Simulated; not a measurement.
# Scatterers in a linear Li chain, part 2 of 5

Which defect blocks the current most, and in which spin?

DFT PBE, plane waves, PAW; relaxation of a chain's period (the session's first sound run).

So far. Step 2 (Relaxation of atoms and period): The cell's length comes to 3.011 Å with no moment. That is +26 % against the start, more than a small adjustment.

### Step 3. Bands of the perfect wire

This step: DFT PBE, plane waves, PAW; channels and complex bands of a perfect chain.

At the relaxed period the Bloch states of the perfect chain are found at each energy: those that move forward count the open channels, and those that decay describe how a disturbance dies away inside the wire itself. An energy step of 0.035 eV is under the 0.039 eV that the program asks for its thermal average at 300 K.

The input, input.yaml:

```yaml
crystal:
  lattice:
    - [7.5, 0.0, 0.0]
    - [0.0, 7.5, 0.0]
    - [0.0, 0.0, 3.0114145674]
  atoms:
    - { symbol: Li, position: [0.5, 0.5, 0.0] }
kpoints:
  mp_grid: { grid: [1, 1, 27] }
scf:
  occupations: { method: fermi_dirac, width: 0.05 }
hamiltonian:
  xc: pbe
output:
  transmission:
    e_range: [-2, 2]
    de: 0.035
    kmesh: [1, 1]
    reduced_basis: true
    leads: [[0, 0]]
```

Launch:

```sh
dft run input.yaml --threads 4 --pin off --max-ram 8192MiB --backend cpu --events-out ev --progress --plain --runs-dir out
```

Numbers of over 12 decimals in the logs are rounded to 6 here.

Log:

```text
[...]
Crystal: 1 atoms, lattice volume = 169.392 Å³
Basis set: ecut = 420 eV, 3323 PW (Γ)
Bands: 6, of which v1, the nominal top of the filled ones, is band 2 counted from 1 (1 counted from 0)
Symmetry: 16 space group operations
[...]
k-points: 14 of 27
[...]
SCF iter   1: F=—  HF=-203.727097 eV  |F-HF|=—  |Δ(HF+E_count)|=         —  Δρ=7.01e-4  dr2=6.10e-3  ethr=1.77e-3  ⟨swp⟩=4.6  Hψ=687  notcnv=0
[...]
SCF iter   6: F=-203.726421 eV  HF=-203.726421 eV  |F-HF|=7.42e-10  |Δ(HF+E_count)|=   2.67e-8  Δρ=3.14e-7  dr2=1.17e-10  ethr=1.53e-10  ⟨swp⟩=1.4  Hψ=262  notcnv=0
SCF 1 converged in 6 iterations: F = -203.726421 eV  dr2 = 1.17e-10
[...]
transmission: 4 of 24 steps passed
transmission: 8 of 24 steps passed
[...]
transmission: 24 of 24 steps passed
SCF converged after 6 iterations
Free energy (F): -203.726421 eV
[...]
Internal energy: -203.720566 eV  (E = F + TS)
E sigma→0 (E₀):  -203.723494 eV
Entropy (-TS):   -0.005855 eV (-5.855 meV/atom)
Fermi energy:    -2.786402 eV
[...]
--- Band table (eV; the first three rows and the last of 14) ---
[...]
--- Transmission ---
  basis      : 497 plane waves across, 4 finite elements along
  points     : 1, standing for a mesh of 1 x 1
  filling    : by the input's occupations and mesh, since the crystals that have channels conduct as metals do. If one of these is a semiconductor, that mesh has misplaced its level
  energies   : 115 from -2.000000 to 1.990000 eV about the Fermi level, 0.035000 eV apart; the leads are filled to 0.000000 eV, and channels, transmission and decay are at -0.005000 eV
  crystal 0  : Li1, at the sites [0, 0], period 3.0114 Å: whole cells are its period
    offset         : up to 0.0000 Å between an atom of the period and one for which it stands
    filled         : 8.0 meV over the level at which it is neutral
    channels       : 1.000000e0 a spin
    conductance    : 1.3774e14 S/m² at 300 K; may be off by some 0.0 % by where its bands' edges are placed, 0.0 % from the distance to neutral
```

Run time: 1.6 s. Hardware: 4 threads of AMD EPYC 9R45, shared host; peak memory 0.44 GiB.

Numbers from this step:

```
energy at zero smearing                                  : -203.7235 eV
channels at the energy nearest the Fermi level, one spin : 1
conductance of the lead as this run defines it           : 1.0000 G₀
band gap                                                 : 0 eV
```

The open channels of the lead, one spin by energy, zero at the Fermi level:

```
energy (eV)  open channels of the lead, one spin
      -2.00                                    0
      -1.90                                    0
      -1.79                                    0
      -1.69                                    0
      -1.58                                    0
      -1.48                                    0
      -1.37                                    0
      -1.23                                    0
      -1.12                                    0
      -1.02                                    0
      -0.92                                    0
      -0.81                                    0
      -0.70                                    1
      -0.60                                    1
      -0.49                                    1
      -0.39                                    1
      -0.28                                    1
      -0.18                                    1
      -0.07                                    1
      -0.01                                    1
       0.07                                    1
       0.17                                    1
       0.28                                    1
       0.38                                    1
       0.48                                    1
       0.59                                    1
       0.69                                    1
       0.80                                    1
       0.91                                    1
       1.01                                    1
       1.11                                    1
       1.22                                    1
       1.36                                    1
       1.47                                    0
       1.57                                    0
       1.68                                    0
       1.78                                    2
       1.89                                    2
       1.99                                    2
```

The slowest values at each energy, most degenerate partners merged, listed up to 1.5 1/Å. Im kz of the slowest decaying states against energy, zero at the Fermi level:

```
energy (eV)  decay 1 (Å⁻¹)  decay 2 (Å⁻¹)  decay 3 (Å⁻¹)  decay 4 (Å⁻¹)
     -2.000          0.641           1.00           1.24           1.25
     -1.790          0.585          0.973           1.21           1.23
     -1.615          0.534          0.949           1.19           1.20
     -1.405          0.464          0.919           1.17           1.18
     -1.195          0.381          0.888           1.15           1.15
     -0.985          0.273          0.856           1.12           1.13
     -0.810          0.120          0.829           1.10           1.10
     -0.600          0.794           1.07           1.08           1.29
     -0.390          0.759           1.04           1.05           1.27
     -0.215          0.727           1.02           1.03           1.26
     -0.005          0.688          0.989           1.00           1.23
      0.205          0.646          0.957          0.974           1.21
      0.415          0.601          0.924          0.945           1.19
      0.590          0.561          0.895          0.920           1.17
      0.800          0.509          0.859          0.890           1.14
      1.010          0.451          0.822          0.858           1.12
      1.185          0.396          0.789          0.831           1.10
      1.395         0.0363          0.317          0.748          0.797
      1.605          0.132          0.211          0.704          0.762
      1.815          0.172          0.657          0.725           1.02
```

By hand: the program gives 1.3774 × 10^14 S/m² over the cell's cross-section of 56.25 Å² = 5.625 × 10^-19 m², so one cell conducts 7.748 × 10^-5 S. Divided by G0 = 2e²/h = 7.748 × 10^-5 S this is 1.000 G0, a resistance of 12.9 kΩ.

At the computed energy nearest the Fermi level there are 1 channel a spin, and the thermal average gives 1.000 G₀.

### Step 4. Relaxation of the scattering region, 13 atoms, spin collinear

This step: DFT PBE, plane waves, PAW; relaxation of a junction in a chain, ends held.

System of this step: linear Li chain, two Li replaced by Re, 2 periods apart. The cell holds 13 atoms: 11 Li and 2 Re. Cell: a = 7.500 Å, b = 7.500 Å, c = 39.976 Å, α = 90.0°, β = 90.0°, γ = 90.0°. Regions: held atoms, 8 atoms (8 Li); free atoms, 5 atoms (3 Li and 2 Re). Vacuum lies along a and b. The structure's axis is c.

5 atoms at the defect are free to relax, while 8 stay where the perfect chain has them, so that the ends still repeat as a lead.

The input, input.yaml:

```yaml
crystal:
  lattice:
    - [7.5, 0.0, 0.0]
    - [0.0, 7.5, 0.0]
    - [0.0, 0.0, 39.9763893765]
  atoms:
    - { symbol: Li, position: [0.5, 0.5, 0.0] }
    - { symbol: Li, position: [0.5, 0.5, 0.075329829] }
    - { symbol: Li, position: [0.5, 0.5, 0.150659658] }
    - { symbol: Li, position: [0.5, 0.5, 0.225989486] }
    - { symbol: Li, position: [0.5, 0.5, 0.301319315] }
    - { symbol: Re, position: [0.5, 0.5, 0.3818272], spin: 2.0 }
    - { symbol: Li, position: [0.5, 0.5, 0.462335086] }
    - { symbol: Re, position: [0.5, 0.5, 0.542842971], spin: -2.0 }
    - { symbol: Li, position: [0.5, 0.5, 0.623350856] }
    - { symbol: Li, position: [0.5, 0.5, 0.698680685] }
    - { symbol: Li, position: [0.5, 0.5, 0.774010514] }
    - { symbol: Li, position: [0.5, 0.5, 0.849340342] }
    - { symbol: Li, position: [0.5, 0.5, 0.924670171] }
magnetization:
  spin_polarized: true
kpoints:
  mp_grid: { grid: [1, 1, 2] }
scf:
  occupations: { method: fermi_dirac, width: 0.05 }
hamiltonian:
  xc: pbe
relax:
  constraints: [{ sites: [0, 1, 2, 3, 9, 10, 11, 12] }]
  f_tol: 0.03
  max_steps: 40
```

Log:

```text
[...]
Crystal: 13 atoms, lattice volume = 2248.672 Å³
Basis set: ecut = 420 eV, 44037 PW (Γ), exchange–correlation on 108×108×540 points (8 copies of the dense FFT grid, shifted against one another)
Bands: 47, of which v1, the nominal top of the filled ones, is band 32 counted from 1 (31 counted from 0)
Symmetry: 8 space group operations
[...]
k-points: 2
[...]
Starting moments: Σ|m| = 4 μB on 2 of 13 sites
Starting magnetic order: antiferromagnet; an inversion exchanges its spin sublattices: spin-degenerate at every k-point
[...]
SCF iter   1: F=—  HF=-23958.318394 eV  |F-HF|=—  |Δ(HF+E_count)|=         —  Δρ=9.83e-3 (↑9.83e-3 ↓9.82e-3)  dr2=1.03e1  dr2_m=1.56e0  M=0.000 μB ∫|m|=7.792 μB  β_m=0.30  ethr=3.10e-3  ⟨swp⟩=10.8  Hψ=853  notcnv=0  defer=1
[...]
SCF iter  39: F=-23963.365921 eV  HF=-23963.365926 eV  |F-HF|=4.67e-6  |Δ(HF+E_count)|=   3.86e-6  Δρ=3.73e-6 (↑3.73e-6 ↓3.28e-6)  dr2=3.58e-6  dr2_m=1.46e-7  M=0.024 μB ∫|m|=14.446 μB  ethr=1.37e-8  ⟨swp⟩=3.0  Hψ=554  notcnv=0
at 7 of the mixer's solves, the last at iteration 26, it left a direction of its history that read negative out of its fit and stepped the other way along it
SCF 1 converged in 39 iterations: F = -23963.365921 eV  dr2 = 3.58e-6
[...]
relax step   1: F+E_penalty+E_count = -23963.36592088 eV  Δ(F+E_penalty+E_count) = +0.000e0 eV  max|allowed force component| = 3.798e-1 eV/Å  Δτ_max = 0.0000 Å  (39 SCF iters, dr2 threshold 2.25e-5 eV, accepted)
[...]
Starting moments: Σ|m| = 4 μB on 2 of 13 sites; this step starts from the density that it was given
[...]
SCF iter   1: F=—  HF=-23963.387129 eV  |F-HF|=—  |Δ(HF+E_count)|=         —  Δρ=2.15e-3 (↑2.15e-3 ↓2.14e-3)  dr2=4.74e-2  dr2_m=7.91e-2  M=-0.026 μB ∫|m|=14.447 μB  β_m=0.30  ethr=7.33e-5  ⟨swp⟩=2.5  Hψ=863  notcnv=0  defer=4
[...]
spin=Collinear: Resta preconditioning applied to the charge; magnetization (m = ρ↑ − ρ↓) channel mixes plain (no charge-response kernel on spin).
SCF iter   2: F=—  HF=-23963.426903 eV  |F-HF|=—  |Δ(HF+E_count)|=   3.98e-2  Δρ=1.55e-3 (↑1.55e-3 ↓1.53e-3)  dr2=1.64e-2  dr2_m=4.18e-2  M=-0.022 μB ∫|m|=14.425 μB  β_m=0.63  ethr=7.33e-5  ⟨swp⟩=2.0  Hψ=236  notcnv=0  defer=4
[...]
SCF iter  10: F=-23963.485596 eV  HF=-23963.485599 eV  |F-HF|=3.06e-6  |Δ(HF+E_count)|=   9.23e-7  Δρ=4.42e-6 (↑4.42e-6 ↓3.69e-6)  dr2=3.75e-6  dr2_m=2.02e-7  M=-0.053 μB ∫|m|=14.346 μB  ethr=8.91e-9  ⟨swp⟩=2.0  Hψ=531  notcnv=0
SCF 2 converged in 10 iterations: F = -23963.485596 eV  dr2 = 3.75e-6
relax step   2: F+E_penalty+E_count = -23963.48559618 eV  Δ(F+E_penalty+E_count) = -1.197e-1 eV  max|allowed force component| = 2.615e-1 eV/Å  Δτ_max = 0.1841 Å  (10 SCF iters, dr2 threshold 9.01e-6 eV, accepted)
SCF iter   1: F=—  HF=-23963.506721 eV  |F-HF|=—  |Δ(HF+E_count)|=         —  Δρ=1.54e-3 (↑1.54e-3 ↓1.53e-3)  dr2=3.10e-2  dr2_m=3.97e-2  M=-0.098 μB ∫|m|=14.313 μB  β_m=0.65  ethr=7.03e-4  ⟨swp⟩=5.2  Hψ=509  notcnv=0  defer=4
[...]
SCF iter  11: F=-23963.560620 eV  HF=-23963.560620 eV  |F-HF|=3.75e-8  |Δ(HF+E_count)|=   8.07e-9  Δρ=1.11e-6 (↑1.11e-6 ↓6.46e-7)  dr2=1.20e-7  dr2_m=9.14e-9  M=-0.156 μB ∫|m|=14.206 μB  ethr=4.04e-9  ⟨swp⟩=1.5  Hψ=470  notcnv=0
smearing (spin ↑): bands 30 to 31 share 1.420 electrons (they would hold 1.422 with every lower band full and every higher one empty; bands counted from 0; each is filled to between 0.7054 and 0.7209 of a full level; at each k-point the levels lie within 3.7e-3 eV, against a smearing width of 0.0500 eV). The entropy term TS of this state is 0.0956 eV
SCF 3 converged in 11 iterations: F = -23963.560620 eV  dr2 = 1.20e-7
relax step   3: F+E_penalty+E_count = -23963.56061968 eV  Δ(F+E_penalty+E_count) = -7.502e-2 eV  max|allowed force component| = 1.404e-1 eV/Å  Δτ_max = 0.1949 Å  (11 SCF iters, dr2 threshold 4.27e-6 eV, accepted)
[...]
relax step   4: F+E_penalty+E_count = -23963.59560955 eV  Δ(F+E_penalty+E_count) = -3.499e-2 eV  max|allowed force component| = 4.275e-2 eV/Å  Δτ_max = 0.1946 Å  (11 SCF iters, dr2 threshold 5.68e-6 eV, accepted)
[...]
relax step   5: F+E_penalty+E_count = -23963.60022674 eV  Δ(F+E_penalty+E_count) = -4.617e-3 eV  max|allowed force component| = 5.247e-2 eV/Å  Δτ_max = 0.1059 Å  (14 SCF iters, accepted)
SCF iter   1: F=—  HF=-23963.596665 eV  |F-HF|=—  |Δ(HF+E_count)|=         —  Δρ=5.85e-4 (↑5.85e-4 ↓5.82e-4)  dr2=9.94e-3  dr2_m=4.81e-3  M=-0.416 μB ∫|m|=13.843 μB  β_m=0.65  ethr=4.43e-5  ⟨swp⟩=4.2  Hψ=414  notcnv=0  defer=3
[...]
SCF iter  11: F=-23963.601100 eV  HF=-23963.601101 eV  |F-HF|=1.09e-6  |Δ(HF+E_count)|=   3.58e-7  Δρ=8.49e-7 (↑8.49e-7 ↓7.50e-7)  dr2=7.85e-8  dr2_m=7.36e-9  M=-0.411 μB ∫|m|=13.853 μB  ethr=1.53e-10  ⟨swp⟩=2.8  Hψ=672  notcnv=0
SCF 6 converged in 11 iterations: F = -23963.601100 eV  dr2 = 7.85e-8
relax step   6: F+E_penalty+E_count = -23963.60110038 eV  Δ(F+E_penalty+E_count) = -8.736e-4 eV  max|allowed force component| = 6.502e-3 eV/Å  Δτ_max = 0.0279 Å  (11 SCF iters, accepted)
SCF converged after 11 iterations
Magnetization: -0.4111 μB (31.2945 up, 31.7055 down)
Absolute magnetization: 13.8692 μB (∫|ρ↑−ρ↓|, with the PAW one-centre terms)
[...]
Per-site moments (μB) at R_I (Å): [(0.00405447, 1.242209), (-0.00419059, 1.242209), (-0.000205374, 1.242208), (0.018633, 1.242208), (-0.040525, 1.203088), (3.342246, 1.193490), (0.022190, 1.193490), (-3.216244, 1.179116), (-0.058910, 1.179116), (0.029786, 1.242209), (-0.00719407, 1.242208), (0.00480473, 1.242208), (-0.00459214, 1.242209)]
Free energy (F): -23963.601100 eV
[...]
Internal energy: -23963.510271 eV  (E = F + TS)
E sigma→0 (E₀):  -23963.555685 eV
Entropy (-TS):   -0.090830 eV (-6.987 meV/atom)
Fermi energy:    -2.256869 eV
[...]
--- Forces (eV/Å), atoms counted from 1 ---
  atom   1  Li     0.00000000     0.00000000     0.00059809
  atom   2  Li    -0.00000000     0.00000000    -0.00301915
  atom   3  Li     0.00000000     0.00000000     0.01230206
  atom   4  Li    -0.00000000     0.00000000     0.22982940
  atom   5  Li    -0.00000000     0.00000000    -0.00072056
  atom   6  Re     0.00000000     0.00000000     0.00066109
  atom   7  Li     0.00000000     0.00000000     0.00488833
  atom   8  Re    -0.00000000     0.00000000    -0.00650208
  atom   9  Li     0.00000000     0.00000000     0.00098452
  atom  10  Li    -0.00000000     0.00000000    -0.22771087
  atom  11  Li    -0.00000000     0.00000000    -0.01419404
  atom  12  Li    -0.00000000     0.00000000     0.00342887
  atom  13  Li     0.00000000     0.00000000    -0.00067199
  max |Σ_I F_I| component: 1.26e-4 eV/Å
--- Relaxed structure (6 steps of the walk, 6 accepted, 0 SCFs on fresh bases) ---
  F+E_penalty+E_count = -23963.60110038 eV   max|allowed force component| = 6.502e-3 eV/Å
  atoms:
    - { symbol: Li, position: [0.5, 0.5, 0.0] }
    - { symbol: Li, position: [0.5, 0.5, 0.075329829] }
    - { symbol: Li, position: [0.5, 0.5, 0.150659658] }
    - { symbol: Li, position: [0.5, 0.5, 0.225989486] }
    - { symbol: Li, position: [0.5, 0.5, 0.317204] }
    - { symbol: Re, position: [0.5, 0.5, 0.390162] }
    - { symbol: Li, position: [0.5, 0.5, 0.462537] }
    - { symbol: Re, position: [0.5, 0.5, 0.535195] }
    - { symbol: Li, position: [0.5, 0.5, 0.606698] }
    - { symbol: Li, position: [0.5, 0.5, 0.698680685] }
    - { symbol: Li, position: [0.5, 0.5, 0.774010514] }
    - { symbol: Li, position: [0.5, 0.5, 0.849340342] }
    - { symbol: Li, position: [0.5, 0.5, 0.924670171] }
```

Wall time 33 s (4 threads); peak memory 2.8 GiB; 2 min of CPU time.

Relaxation path:

```
step  energy less that of the first step (eV)  largest force component (eV/Å)
   1                                   0.0000                          0.3798
   2                                  -0.1197                          0.2615
   3                                  -0.1947                          0.1404
   4                                  -0.2297                          0.0427
   5                                  -0.2343                          0.0525
   6                                  -0.2352                          0.0065
```

Forces are held to the 8 operations that the run works with; a distortion that breaks them can't arise in this run.

The atoms that moved most (Å):

```
atom     dx     dy      dz  length
 Li9  0.000  0.000  -0.666   0.666
 Li5  0.000  0.000   0.635   0.635
 Re6  0.000  0.000   0.333   0.333
 Re8  0.000  0.000  -0.306   0.306
 Li7  0.000  0.000   0.008   0.008
```

This step gave:

| Item | Value |
| --- | --- |
| energy at zero smearing | -23963.5557 eV |
| total moment | -0.4111 μB |
| absolute moment | 13.87 μB |

Site moment by atom:

```
atom  site moment (μB)
 Li1              0.00
 Li2              0.00
 Li3              0.00
 Li4              0.02
 Li5             -0.04
 Re6              3.34
 Li7              0.02
 Re8             -3.22
 Li9             -0.06
Li10              0.03
Li11             -0.01
Li12              0.00
Li13              0.00
```

The largest force component on a free atom ends at 0.007 eV/Å, under the limit of 0.03. The first Re ends nearest to Li at 2.89 Å and Li at 2.92 Å; its sphere holds +3.34 μB. 2 atoms of the wire itself, hydrogen apart, moved by over 0.45 Å, up to 0.67 Å.

[end of part 2 of 5]

[Logs are printed without paths, hosts, clocks, repeated set-up lines and the standing remarks that a program may print on its own settings, such as how far it seeks lower states.]

[Hosts, paths, dates, database ids (printed as entryN), source tags and the programs' standing remarks are cut or masked in the printed files.]
